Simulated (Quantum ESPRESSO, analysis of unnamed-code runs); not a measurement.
# Vibrations at H_C in SiC (F-43m) from displaced atoms (Quantum ESPRESSO), part 2 of 2

Aim: the highest vibrational modes at H_C in SiC (F-43m), charge 0, from forces under small displacements. Model: a cell of 54 host atoms with 1 C taken out and 1 H put in.

Quantum ESPRESSO 7.5; Quantum ESPRESSO plane-wave DFT, PBE, GBRV 1.5 PBE potentials; relaxation and finite-displacement force constants of a defect supercell.

So far: The starting structure; Relaxation.

## (2) Relaxation (continued)

Level of this step: Quantum ESPRESSO plane-wave DFT, PBE, GBRV 1.5 PBE potentials; relaxation of all atoms of a defect supercell at fixed charge in a uniform background (Quantum ESPRESSO).

Relaxation path (22 of 46):

```tsv
step	energy less that of the first step (eV)
0	0.0000
2	-0.4707
4	-0.6284
6	-0.8874
9	-0.8822
11	-1.5428
13	-1.9527
15	-2.0461
17	-2.0636
19	-2.0718
21	-2.0794
24	-2.0812
26	-2.0817
28	-2.0820
30	-2.0822
32	-2.0825
34	-2.0830
36	-2.0838
39	-2.0855
41	-2.0860
43	-2.0863
45	-2.0864
```

The atoms that moved most (Å):

```tsv
atom	dx	dy	dz	length
Si45	-0.385	0.402	0.358	0.662
Si27	-0.278	-0.317	-0.287	0.510
H28	0.330	0.167	-0.151	0.399
Si33	0.157	-0.134	0.131	0.245
Si3	0.068	-0.095	0.101	0.155
Si29	0.093	0.073	-0.071	0.138
Si7	0.072	0.080	-0.017	0.108
Si9	-0.091	-0.041	-0.007	0.100
```

From the first step to the last the energy fell by 2.086 eV, and the largest move was 0.66 Å (Si45).

## (3) Displaced atoms

Forces at +u and −u give one row of force constants by a central difference; the threshold is tighter, since small differences of forces are read.

4 atoms, the light atom and those nearest to it (Si27, H28, Si29 and Si33) are moved by ±0.015 Å along x, y and z, one at a time: 24 runs. The first:

File pw.in:

```
&CONTROL
  calculation = 'scf'
  prefix = 'pwscf'
  outdir = './tmp'
  pseudo_dir = './pseudo'
  tprnfor = .true.
  disk_io = 'low'
/
&SYSTEM
  ibrav = 0
  nat = 54
  ntyp = 3
  ecutwfc = 45
  ecutrho = 360
  nbnd = 115
  occupations = 'smearing'
  smearing = 'fd'
  degauss = 0.00073499
  nspin = 2
  starting_magnetization(1) = 0.125
  starting_magnetization(2) = 0.125
  starting_magnetization(3) = 0.5
  tot_magnetization = 1
  nosym = .true.
/
&ELECTRONS
  conv_thr = 1d-09
  electron_maxstep = 100
  mixing_beta = 0.3
  startingpot = 'file'
  startingwfc = 'file'
/
ATOMIC_SPECIES
Si    28.0850 si_pbe_v1.uspp.F.UPF
C     12.0110 c_pbe_v1.2.uspp.F.UPF
H      1.0080 h_pbe_v1.4.uspp.F.UPF
CELL_PARAMETERS angstrom
   0.0000000000    6.5673021532    6.5673021532
   6.5673021532    0.0000000000    6.5673021532
   6.5673021532    6.5673021532    0.0000000000
ATOMIC_POSITIONS crystal
Si     0.0016465709   -0.0011190681   -0.0014605778
C      0.0874990057    0.0806669964    0.0787063881
[... 24 atom lines left out ...]
Si     0.3089068232    0.3130317240    0.3130025356
H      0.3933289978    0.4166601830    0.4662073360
Si     0.3253744238    0.3305189709    0.6832117309
[... 2 atom lines left out ...]
C      0.4179112802    0.7469345810    0.0835476065
Si     0.3211406128    0.6950184574    0.3259620850
[... 11 atom lines left out ...]
Si     0.7533360749    0.3040349504    0.3043484653
[... 8 atom lines left out ...]
C      0.7487986073    0.7502678462    0.7501136161
K_POINTS gamma
```

The run is started by

```
$ OMP_NUM_THREADS=1 mpirun -n 4 pw.x -in pw.in > pw.out
```

Output:

```text
[shortened: banners, details of potentials and solvers, and blank lines are left out]
[banner, memory and clock lines left out]
     gamma-point specific algorithms are used
     bravais-lattice index     =            0
     lattice parameter (alat)  =      17.5510  a.u.
     unit-cell volume          =    3822.8529 (a.u.)^3
     number of atoms/cell      =           54
     number of atomic types    =            3
     number of electrons       =       213.00 (up: 107.00, down: 106.00)
     number of Kohn-Sham states=          115
     kinetic-energy cutoff     =      45.0000  Ry
     charge density cutoff     =     360.0000  Ry
     scf convergence threshold =      1.0E-09
     mixing beta               =       0.3000
     number of iterations used =            8  plain     mixing
     Exchange-correlation=  SLA  PW   PBX  PBC
                           (   1   4   3   4   0   0   0)
     crystal axes: (cart. coord. in units of alat)
[...]
total energy              =    -558.58189064 Ry
     estimated scf accuracy    <       0.00304430 Ry
     total magnetization       =     1.00 Bohr mag/cell
[...]
iteration #  9     ecut=    45.00 Ry     beta= 0.30
[...]
k = 0.0000 0.0000 0.0000 (  9790 PWs)   bands (ev):
    -6.1325  -4.3270  -4.2904  -4.1795  -4.1417  -4.0978  -4.0653  -3.9958
[...]
k = 0.0000 0.0000 0.0000 (  9790 PWs)   bands (ev):
    -6.1032  -4.3077  -4.2119  -4.1559  -4.1180  -4.0879  -4.0489  -3.9813
[...]
the spin up/dw Fermi energies are    11.1466   10.8469 ev
!    total energy              =    -558.58240849 Ry
     estimated scf accuracy    <          7.6E-10 Ry
[...]
total magnetization       =     1.00 Bohr mag/cell
     absolute magnetization    =     1.14 Bohr mag/cell
     convergence has been achieved in   9 iterations
     Forces acting on atoms (cartesian axes, Ry/au):
     atom    1 type  1   force =     0.00014527   -0.00007724   -0.00017144
[...]
Total force =     0.017842     Total SCF correction =     0.000045
```

Hardware: 4 MPI ranks of Arm Neoverse V2, shared host.

Force on H28 when it is itself moved (eV/Å):

```tsv
move	Fx	Fy	Fz
−x	0.0431	0.0187	-0.0209
+x	-0.0639	-0.0194	0.0252
−y	0.0084	0.0366	-0.0020
+y	-0.0298	-0.0372	0.0068
−z	-0.0338	-0.0051	0.0441
+z	0.0123	0.0037	-0.0396
```

## (4) The modes

The force constants among the moved atoms are symmetrised, corrected on the diagonal by the sum over all atoms, weighted by the masses and diagonalised.

Frequencies (cm⁻¹): 221, 277, 385, 472, 502, 510, 535, 536, 549, 616, 795, 1205.

The highest, neighbours within 1.3 cm⁻¹ together:

```tsv
mode (cm⁻¹)	modes	mostly on	share
1205	1	H28	0.98
795	1	H28	0.98
616	1	H28	0.76
549	1	Si27	0.92
535	2	2 Si atoms	1.00
510	1	Si33	0.85
502	1	Si29	0.92
472	1	Si29	0.80
```

With one mass changed (modes that lie mostly on that atom and can be followed):

```tsv
atom	new mass (u)	mode (cm⁻¹)	with the new mass (cm⁻¹)	old over new
H28	2.014	1205	863	1.396
H28	2.014	795	580	1.371
```

## (5) Results

```json
{
 "atoms displaced": "4",
 "highest modes": "1205, 795, 616, 549 cm⁻¹",
 "highest mode lies on": "H28, share 0.98"
}
```

**Reading.** The highest mode lies at 1205 cm⁻¹, with a share of 0.98 on H28. In the relaxed cell the nearest neighbours of H28 are Si29 at 1.65 Å, Si33 at 2.15 Å and Si27 at 2.62 Å. Whether the electrons beyond those of H⁺ bind to the hydrogen or fill the cell's lowest conduction state wasn't tested here. A mass of 2.01 u on H28 moves the 1205 cm⁻¹ mode to 863 cm⁻¹, a ratio of 1.396 against 1.414 for the atom alone on a fixed wall. The host's spectrum isn't part of this session; modes inside it are discrete here only because the other atoms are held. Limits: harmonic modes at zero temperature, one cell at the zone centre, and PBE's own bond lengths, which move frequencies by a few per cent; hydrogen in a bridge or a short hydrogen bond is strongly anharmonic, and modes on the outer displaced atoms depend on the cut.

[Logs are printed without paths, hosts, clocks, repeated set-up lines and the standing remarks that a program may print on its own settings, such as how far it seeks lower states.]

[Hosts, paths, dates, database ids (printed as entryN), source tags and the programs' standing remarks are cut or masked in the printed files.]
